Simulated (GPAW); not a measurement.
Computed results, one entry a study.

STM contrast on Zr2N(OH)2 MXene monolayer. The cell holds 7 atoms: 2 H, 2 O, 2 Zr and 1 N. Cell: a = 3.207 Å, b = 3.207 Å, c = 21.158 Å, α = 90.0°, β = 90.0°, γ = 120.0°. Vacuum lies along c. The calculation used GPAW, PAW setups; slab in vacuum (and 1 further level or step) in GPAW 26.7.0, with mode pw, cutoff 500 eV, PBE, k mesh (12, 12), fermi-dirac smearing, smearing width 0.05 eV, nbands 160, dipole on, probe 4.8 Å, height 3 Å, vac 7 Å, STM (-1, 1) V in one of its runs. The work function, upper and lower face is 2.390 and 2.374 eV and the dipole along the normal is -7.7e-4 e Å. The corrugation at -1 V is 0.0450 Å. The corrugation at 1 V is 0.0495 Å. It took 3 runs, 15 min in all on 1 thread of Intel Xeon Platinum 8488C (Sapphire Rapids), shared host (the runs of this entry). In GPAW's constant-current maps the tip height varies by under 0.05 Å at every bias shown (0.050 Å at most), which is near the numerical ripple of the maps: an s-wave tip would see an almost flat surface. Negative sample bias images filled states, positive bias empty ones. The images are of Tersoff-Hamann type: an s-wave tip, no tip-sample forces, heights closer than in a microscope. The cell holds an odd number of electrons, so without spin polarisation it must come out metallic and without a moment, whatever its true state. The layer's cell and atoms come from the relaxation; spin-orbit coupling and temperature are left out.

```xyz
7
Lattice="3.2067 0.0000 0.0000 -1.6034 2.7771 0.0000 0.0000 0.0000 21.1579" Properties=species:S:1:pos:R:3
H     0.0000    1.8514    7.0000
O     0.0000    1.8514    7.9792
Zr    1.6034    0.9257    9.3445
N     0.0000    0.0000   10.5789
Zr    0.0000    1.8514   11.8133
O     1.6034    0.9257   13.1786
H     1.6034    0.9257   14.1579
```

[Logs are printed without paths, hosts, clocks, repeated set-up lines and the standing remarks that a program may print on its own settings, such as how far it seeks lower states.]

[Hosts, paths, dates, database ids (printed as entryN), source tags and the programs' standing remarks are cut or masked in the printed files.]
